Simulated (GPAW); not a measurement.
# Screening of a field by 2H-ScCl2 monolayer

Aim: the dipole that a field along the normal induces in 2H-ScCl2 monolayer.

Main program and level: GPAW 26.7.0; GPAW, PAW setups; layer in a repeated cell with vacuum, relaxation of atoms and in-plane cell, in the first sound run; inputs show where later runs differ.

## (1) The starting structure

The cell holds 3 atoms: 2 Cl and 1 Sc. Cell: a = 3.499 Å, b = 3.499 Å, c = 21.445 Å, α = 90.0°, β = 90.0°, γ = 120.0°. Vacuum lies along c.

## (2) Relaxation

The atoms are relaxed first, since the surface dipole, and with it the work function, follows the positions of the outer layers.

run.py reads:

```python
import json
import numpy as np
from ase import Atoms
from ase.filters import FrechetCellFilter
from ase.optimize import BFGS
from gpaw import GPAW, PW

slab = Atoms(
    ['Cl', 'Sc', 'Cl'],
    positions=[
        [-0.00000, 2.02033, 9.00000],
        [0.00000, 0.00000, 10.72258],
        [-0.00000, 2.02033, 12.44516]],
    cell=[[3.49932, 0.0, 0.0], [-1.74966, 3.0305, 0.0], [0.0, 0.0, 21.4452]],
    pbc=[True, True, True])

slab.calc = GPAW(mode=PW(600), xc='PBE', kpts={'size': (9, 9, 1), 'gamma': True},
                 occupations={'name': 'fermi-dirac', 'width': 0.05}, nbands='160%',
                 convergence={'density': 1e-05}, maxiter=200,
                 symmetry={'tolerance': 1e-3}, txt='slab.txt')
result = {}
# The in-plane cell is free; stress needs a cell that repeats along all three vectors
path = []
opt = BFGS(FrechetCellFilter(slab, mask=[1, 1, 0, 0, 0, 1]), maxstep=0.2)
opt.attach(lambda: path.append((slab.get_potential_energy(), slab.positions.tolist(), slab.get_forces().tolist())))
result['relaxed'] = bool(opt.run(fmax=0.02, steps=45))
result['path'] = path
result['cell'] = slab.cell.tolist()
print('in-plane lattice', slab.cell.cellpar().round(4)[[0, 1, 5]])
energy = slab.get_potential_energy()
fermi = slab.calc.get_fermi_level()
v = slab.calc.get_electrostatic_potential().mean((0, 1)) - fermi
n = slab.calc.get_pseudo_density().mean((0, 1))
L = slab.cell[2, 2]
z = np.arange(len(v)) * L / len(v)
low, high = slab.positions[:, 2].min(), slab.positions[:, 2].max()
below, above = np.interp([low - 6.8, high + 6.8], z, v)
slopes = [np.interp(x, z, np.gradient(v, z)) for x in (low - 6.8, high + 6.8)]
eps = np.array([[slab.calc.get_eigenvalues(k, s) for k in range(len(slab.calc.get_ibz_k_points()))]
                for s in range(slab.calc.get_number_of_spins())]) - fermi
top, bottom = eps[eps < 0].max(), eps[eps > 0].min()
dipole = slab.get_dipole_moment()[2]
print(f'energy {energy:.4f} eV, Fermi level {fermi:.4f} eV, dipole {dipole:.5f} e A')
print(f'potential 6.8 A off the faces, from the Fermi level: lower {below:.4f} eV, upper {above:.4f} eV')
print(f'slope of the potential there: lower {slopes[0]:.5f}, upper {slopes[1]:.5f} eV/A')
print(f'nearest levels on the mesh: {top:.4f} and {bottom:.4f} eV')
print('magnetic moment', round(slab.get_magnetic_moment(), 3))
result.update(energy=energy, fermi=fermi, dipole=dipole, below=below, above=above, slopes=slopes, edges=[top, bottom],
              z=z.tolist(), v=v.tolist(), n=n.tolist(), positions=slab.positions.tolist(),
              forces=slab.get_forces(apply_constraint=False).tolist(), moments=slab.get_magnetic_moments().tolist())
json.dump(result, open('result.json', 'w'))
```

Started as:

```sh
OMP_NUM_THREADS=1 OPENBLAS_NUM_THREADS=1 python run.py
```

Log:

```text
Step          Energy          fmax
BFGS:    0      -13.850930        0.862654
BFGS:    1      -13.871787        0.776514
BFGS:    2      -13.945663        0.234938
BFGS:    3      -13.948981        0.152913
BFGS:    4      -13.949924        0.139139
BFGS:    5      -13.955084        0.007851
in-plane lattice [  3.515   3.515 120.   ]
energy -13.9424 eV, Fermi level -1.3480 eV, dipole -0.00038 e A
potential 6.8 A off the faces, from the Fermi level: lower 4.2325 eV, upper 4.2340 eV
slope of the potential there: lower -0.00032, upper -0.00032 eV/A
nearest levels on the mesh: -0.0264 and 0.0073 eV
magnetic moment 0.0
```

Run time: 1.7 min. Hardware: 1 thread of Intel Xeon Platinum 8559C (Emerald Rapids), shared host; peak memory 0.32 GiB.

This step gave:

| Quantity | Value |
| --- | --- |
| dipole along the normal | -3.80e-4 e·Å |
| levels nearest the Fermi level on the mesh | -0.02645, 0.007267 eV from the Fermi level |

Table of electrostatic potential energy of an electron (without an applied field's), less the Fermi level, planar mean by z:

| z (Å) | electrostatic potential energy of an electron (without an applied field's), less the Fermi level, planar mean (eV) |
| --- | --- |
| 0.0 | 4.23 |
| 0.5 | 4.23 |
| 1.0 | 4.23 |
| 1.5 | 4.23 |
| 2.0 | 4.23 |
| 2.5 | 4.23 |
| 3.0 | 4.23 |
| 3.5 | 4.23 |
| 4.0 | 4.23 |
| 4.5 | 4.23 |
| 5.0 | 4.23 |
| 5.5 | 4.23 |
| 6.0 | 4.23 |
| 6.5 | 4.23 |
| 7.0 | 4.20 |
| 7.5 | 4.06 |
| 8.0 | 3.28 |
| 8.5 | -0.960 |
| 9.0 | -14.5 |
| 9.5 | -8.40 |
| 10.0 | -4.82 |
| 10.5 | -12.0 |
| 11.0 | -11.2 |
| 11.5 | -4.46 |
| 12.0 | -9.75 |
| 12.5 | -13.0 |
| 13.0 | -0.124 |
| 13.5 | 3.45 |
| 14.0 | 4.09 |
| 14.5 | 4.21 |
| 15.0 | 4.23 |
| 15.5 | 4.23 |
| 16.0 | 4.23 |
| 16.5 | 4.23 |
| 17.0 | 4.23 |
| 17.5 | 4.23 |
| 18.0 | 4.23 |
| 18.5 | 4.23 |
| 19.0 | 4.23 |
| 19.5 | 4.23 |
| 20.0 | 4.23 |
| 20.5 | 4.23 |
| 21.0 | 4.23 |

The pseudo valence density, planar mean oscillates, so the rows of the table below give means over windows of 1 Å about each position, cut where the curve ends. Its maxima inside the range that stand out by 2 % of the span (Å: e/Å³): 9.4: 0.474, 10.6: 1.03, 12.0: 0.474. Its minima: 10.0: 0.307, 11.5: 0.307.

The pseudo valence density, planar mean by z; means over each step:

| z (Å) | pseudo valence density, planar mean (e/Å³) |
| --- | --- |
| 5 | 3.8e-6 |
| 6 | 1.1e-4 |
| 7 | 0.00328 |
| 8 | 0.0942 |
| 9 | 0.415 |
| 10 | 0.442 |
| 11 | 0.699 |
| 12 | 0.415 |
| 13 | 0.251 |
| 14 | 0.0154 |
| 15 | 5.0e-4 |
| 16 | 1.7e-5 |

The relaxation lowered the energy of the cell by 0.105 eV (energies extrapolated to zero smearing; the optimiser's log prints free energies). The largest force left on a free atom is 0.0079 eV/Å.

## (3) The slab's potential

With the geometry fixed, the planar mean of the potential gives the vacuum level on each side.

This step: GPAW, PAW setups; slab in vacuum (GPAW 26.7.0).

The cell differs from the one that the last finished run ended in (c 21.445 → 21.212 Å).

Edit run.py of step 2 so:

```diff
@@ -3,4 +3,2 @@
 from ase import Atoms
-from ase.filters import FrechetCellFilter
-from ase.optimize import BFGS
 from gpaw import GPAW, PW
@@ -10,21 +8,14 @@
     positions=[
-        [-0.00000, 2.02033, 9.00000],
-        [0.00000, 0.00000, 10.72258],
-        [-0.00000, 2.02033, 12.44516]],
-    cell=[[3.49932, 0.0, 0.0], [-1.74966, 3.0305, 0.0], [0.0, 0.0, 21.4452]],
-    pbc=[True, True, True])
+        [-0.00000, 2.02936, 9.00000],
+        [-0.00000, -0.00000, 10.60627],
+        [-0.00000, 2.02936, 12.21253]],
+    cell=[[3.51496, -0.0, 0.0], [-1.75748, 3.04405, 0.0], [0.0, 0.0, 21.2125]],
+    pbc=[True, True, False])
 
-slab.calc = GPAW(mode=PW(600), xc='PBE', kpts={'size': (9, 9, 1), 'gamma': True},
+slab.calc = GPAW(mode=PW(400), xc='PBE', kpts={'size': (9, 9, 1), 'gamma': True},
                  occupations={'name': 'fermi-dirac', 'width': 0.05}, nbands='160%',
                  convergence={'density': 1e-05}, maxiter=200,
+                 poissonsolver={'dipolelayer': 'xy'},
                  symmetry={'tolerance': 1e-3}, txt='slab.txt')
 result = {}
-# The in-plane cell is free; stress needs a cell that repeats along all three vectors
-path = []
-opt = BFGS(FrechetCellFilter(slab, mask=[1, 1, 0, 0, 0, 1]), maxstep=0.2)
-opt.attach(lambda: path.append((slab.get_potential_energy(), slab.positions.tolist(), slab.get_forces().tolist())))
-result['relaxed'] = bool(opt.run(fmax=0.02, steps=45))
-result['path'] = path
-result['cell'] = slab.cell.tolist()
-print('in-plane lattice', slab.cell.cellpar().round(4)[[0, 1, 5]])
 energy = slab.get_potential_energy()
```

Log:

```text
energy -13.8771 eV, Fermi level -1.3151 eV, dipole 0.00035 e A
potential 6.8 A off the faces, from the Fermi level: lower 4.2352 eV, upper 4.2296 eV
slope of the potential there: lower -0.00000, upper 0.00000 eV/A
nearest levels on the mesh: -0.0265 and 0.0073 eV
magnetic moment 0.0
```

It took 14 s on 1 thread; peak memory 0.19 GiB.

This step gave:

- dipole along the normal: 3.53e-4 e·Å
- levels nearest the Fermi level on the mesh: -0.02645, 0.007303 eV from the Fermi level
- upper work function: 4.230 eV
- lower work function: 4.235 eV

The electrostatic potential energy of an electron (without an applied field's), less the Fermi level, planar mean by z:

| z (Å) | electrostatic potential energy of an electron (without an applied field's), less the Fermi level, planar mean (eV) |
| --- | --- |
| 0 | 4.23 |
| 1 | 4.24 |
| 2 | 4.24 |
| 3 | 4.24 |
| 4 | 4.24 |
| 5 | 4.24 |
| 6 | 4.23 |
| 7 | 4.19 |
| 8 | 2.82 |
| 9 | -15.9 |
| 10 | -5.98 |
| 11 | -9.21 |
| 12 | -12.9 |
| 13 | 1.29 |
| 14 | 4.13 |
| 15 | 4.23 |
| 16 | 4.23 |
| 17 | 4.23 |
| 18 | 4.23 |
| 19 | 4.23 |
| 20 | 4.23 |
| 21 | 4.23 |

Table of pseudo valence density, planar mean by z:

| z (Å) | pseudo valence density, planar mean (e/Å³) |
| --- | --- |
| 0.00 | 0 |
| 0.65 | 0 |
| 1.08 | 0 |
| 1.73 | 0 |
| 2.16 | 0 |
| 2.81 | 0 |
| 3.46 | 0 |
| 3.90 | 0 |
| 4.55 | 2.0e-6 |
| 5.19 | 5.3e-6 |
| 5.63 | 2.6e-5 |
| 6.28 | 2.5e-4 |
| 6.71 | 0.00108 |
| 7.36 | 0.0101 |
| 8.01 | 0.0945 |
| 8.44 | 0.317 |
| 9.09 | 0.437 |
| 9.74 | 0.323 |
| 10.17 | 0.501 |
| 10.82 | 0.858 |
| 11.26 | 0.323 |
| 11.90 | 0.475 |
| 12.55 | 0.425 |
| 12.99 | 0.186 |
| 13.64 | 0.0215 |
| 14.29 | 0.00227 |
| 14.72 | 5.2e-4 |
| 15.37 | 6.0e-5 |
| 15.80 | 1.5e-5 |
| 16.45 | 0 |
| 17.10 | 1.3e-6 |
| 17.53 | 1.1e-6 |
| 18.18 | 0 |
| 18.83 | 0 |
| 19.26 | 0 |
| 19.91 | 0 |
| 20.35 | 0 |
| 21.00 | 0 |

The potential is flat to 4.0e-6 eV/Å where it is read, so the vacuum is wide enough.

## (4) Field on

A uniform field along the normal polarises the slab; the atoms stay fixed, so this is the electronic response alone.

Edit run.py of step 3 so:

```diff
@@ -4,2 +4,3 @@
 from gpaw import GPAW, PW
+from gpaw.external import ConstantElectricField
 
@@ -18,2 +19,3 @@
                  poissonsolver={'dipolelayer': 'xy'},
+                 external=ConstantElectricField(-0.2, [0, 0, 1]),
                  symmetry={'tolerance': 1e-3}, txt='slab.txt')
```

Log:

```text
energy -13.8824 eV, Fermi level -1.3162 eV, dipole -0.05248 e A
potential 6.8 A off the faces, from the Fermi level: lower 3.7902 eV, upper 4.6776 eV
slope of the potential there: lower -0.00000, upper 0.00000 eV/A
nearest levels on the mesh: -0.0264 and 0.0073 eV
magnetic moment 0.0
```

Wall time 55 s (1 thread); peak memory 0.27 GiB.

Numbers from this step:

* dipole along the normal: -0.05248 e·Å
* levels nearest the Fermi level on the mesh: -0.02643, 0.007283 eV from the Fermi level
* potential below the slab, the applied field's own ramp left out: 3.790 eV from the Fermi level
* potential above the slab, the applied field's own ramp left out: 4.678 eV from the Fermi level

Electrostatic potential energy of an electron (without an applied field's), less the Fermi level, planar mean against z:

| z (Å) | electrostatic potential energy of an electron (without an applied field's), less the Fermi level, planar mean (eV) |
| --- | --- |
| 0.0 | 4.23 |
| 0.5 | 3.79 |
| 1.0 | 3.79 |
| 1.5 | 3.79 |
| 2.0 | 3.79 |
| 2.5 | 3.79 |
| 3.0 | 3.79 |
| 3.5 | 3.79 |
| 4.0 | 3.79 |
| 4.5 | 3.79 |
| 5.0 | 3.79 |
| 5.5 | 3.79 |
| 6.0 | 3.79 |
| 6.5 | 3.78 |
| 7.0 | 3.75 |
| 7.5 | 3.55 |
| 8.0 | 2.41 |
| 8.5 | -3.71 |
| 9.0 | -16.1 |
| 9.5 | -6.32 |
| 10.0 | -6.08 |
| 10.5 | -13.3 |
| 11.0 | -9.15 |
| 11.5 | -4.19 |
| 12.0 | -12.6 |
| 12.5 | -9.13 |
| 13.0 | 1.68 |
| 13.5 | 4.13 |
| 14.0 | 4.58 |
| 14.5 | 4.66 |
| 15.0 | 4.67 |
| 15.5 | 4.68 |
| 16.0 | 4.68 |
| 16.5 | 4.68 |
| 17.0 | 4.68 |
| 17.5 | 4.68 |
| 18.0 | 4.68 |
| 18.5 | 4.68 |
| 19.0 | 4.68 |
| 19.5 | 4.68 |
| 20.0 | 4.68 |
| 20.5 | 4.68 |
| 21.0 | 4.50 |

Force by atom:

| atom | x (eV/Å) | y (eV/Å) | z (eV/Å) | size |
| --- | --- | --- | --- | --- |
| Cl1 | 0.0000 | 0.0000 | 0.0434 | 0.0434 |
| Sc2 | 0.0000 | 0.0000 | -0.0761 | 0.0761 |
| Cl3 | 0.0000 | 0.0000 | 0.0326 | 0.0326 |

The dipole is now -0.0525 e Å, against 3.5e-4 in the run without a field.

## (5) In a field

Edit run.py of step 4 so:

```diff
@@ -19,3 +19,3 @@
                  poissonsolver={'dipolelayer': 'xy'},
-                 external=ConstantElectricField(-0.2, [0, 0, 1]),
+                 external=ConstantElectricField(-0.1, [0, 0, 1]),
                  symmetry={'tolerance': 1e-3}, txt='slab.txt')
```

Log:

```text
energy -13.8784 eV, Fermi level -1.3153 eV, dipole -0.02623 e A
potential 6.8 A off the faces, from the Fermi level: lower 4.0109 eV, upper 4.4545 eV
slope of the potential there: lower -0.00000, upper 0.00000 eV/A
nearest levels on the mesh: -0.0264 and 0.0073 eV
magnetic moment 0.0
```

Wall time 58 s (1 thread); peak memory 0.27 GiB.

Numbers from this step:

```
dipole along the normal                                         : -0.02623 e·Å
levels nearest the Fermi level on the mesh                      : -0.02644, 0.007300 eV from the Fermi level
potential below the slab, the applied field's own ramp left out : 4.011 eV from the Fermi level
potential above the slab, the applied field's own ramp left out : 4.455 eV from the Fermi level
```

Table of electrostatic potential energy of an electron (without an applied field's), less the Fermi level, planar mean by z:

z (Å), electrostatic potential energy of an electron (without an applied field's), less the Fermi level, planar mean (eV) and a bar from the least value:
```
      0.0        4.2 ##############################
      0.5        4.0 #############################
      1.0        4.0 #############################
      1.5        4.0 #############################
      2.0        4.0 #############################
      2.5        4.0 #############################
      3.0        4.0 #############################
      3.5        4.0 #############################
      4.0        4.0 #############################
      4.5        4.0 #############################
      5.0        4.0 #############################
      5.5        4.0 #############################
      6.0        4.0 #############################
      6.5        4.0 #############################
      7.0        4.0 #############################
      7.5        3.8 #############################
      8.0        2.6 ###########################
      8.5       -3.5 ##################
      9.0      -16.0 
      9.5       -6.2 ##############
     10.0       -6.0 ###############
     10.5      -13.3 ####
     11.0       -9.2 ##########
     11.5       -4.3 #################
     12.0      -12.7 #####
     12.5       -9.3 ##########
     13.0        1.5 ##########################
     13.5        3.9 #############################
     14.0        4.4 ##############################
     14.5        4.4 ##############################
     15.0        4.5 ##############################
     15.5        4.5 ##############################
     16.0        4.5 ##############################
     16.5        4.5 ##############################
     17.0        4.5 ##############################
     17.5        4.5 ##############################
     18.0        4.5 ##############################
     18.5        4.5 ##############################
     19.0        4.5 ##############################
     19.5        4.5 ##############################
     20.0        4.5 ##############################
     20.5        4.5 ##############################
     21.0        4.4 ##############################
```

The dipole is now -0.0262 e Å, against 3.5e-4 in the run without a field.

## (6) In a field

Edit run.py of step 5 so:

```diff
@@ -19,3 +19,3 @@
                  poissonsolver={'dipolelayer': 'xy'},
-                 external=ConstantElectricField(-0.1, [0, 0, 1]),
+                 external=ConstantElectricField(-0.05, [0, 0, 1]),
                  symmetry={'tolerance': 1e-3}, txt='slab.txt')
```

Log:

```text
energy -13.8774 eV, Fermi level -1.3152 eV, dipole -0.01312 e A
potential 6.8 A off the faces, from the Fermi level: lower 4.1215 eV, upper 4.3434 eV
slope of the potential there: lower -0.00000, upper 0.00000 eV/A
nearest levels on the mesh: -0.0264 and 0.0073 eV
magnetic moment 0.0
```

The job ended after 53 s (1 thread; peak memory 0.27 GiB).

Electrostatic potential energy of an electron (without an applied field's), less the Fermi level, planar mean against z:

| z (Å) | electrostatic potential energy of an electron (without an applied field's), less the Fermi level, planar mean (eV) |
| --- | --- |
| 0.0 | 4.23 |
| 0.5 | 4.12 |
| 1.0 | 4.12 |
| 1.5 | 4.12 |
| 2.0 | 4.12 |
| 2.5 | 4.12 |
| 3.0 | 4.12 |
| 3.5 | 4.12 |
| 4.0 | 4.12 |
| 4.5 | 4.12 |
| 5.0 | 4.12 |
| 5.5 | 4.12 |
| 6.0 | 4.12 |
| 6.5 | 4.11 |
| 7.0 | 4.08 |
| 7.5 | 3.87 |
| 8.0 | 2.71 |
| 8.5 | -3.45 |
| 9.0 | -15.9 |
| 9.5 | -6.19 |
| 10.0 | -6.00 |
| 10.5 | -13.3 |
| 11.0 | -9.19 |
| 11.5 | -4.30 |
| 12.0 | -12.8 |
| 12.5 | -9.37 |
| 13.0 | 1.39 |
| 13.5 | 3.81 |
| 14.0 | 4.25 |
| 14.5 | 4.33 |
| 15.0 | 4.34 |
| 15.5 | 4.34 |
| 16.0 | 4.34 |
| 16.5 | 4.34 |
| 17.0 | 4.34 |
| 17.5 | 4.34 |
| 18.0 | 4.34 |
| 18.5 | 4.34 |
| 19.0 | 4.34 |
| 19.5 | 4.34 |
| 20.0 | 4.34 |
| 20.5 | 4.34 |
| 21.0 | 4.30 |

[end of part 1 of 2]

[Logs are printed without paths, hosts, clocks, repeated set-up lines and the standing remarks that a program may print on its own settings, such as how far it seeks lower states.]

[Hosts, paths, dates, database ids (printed as entryN), source tags and the programs' standing remarks are cut or masked in the printed files.]
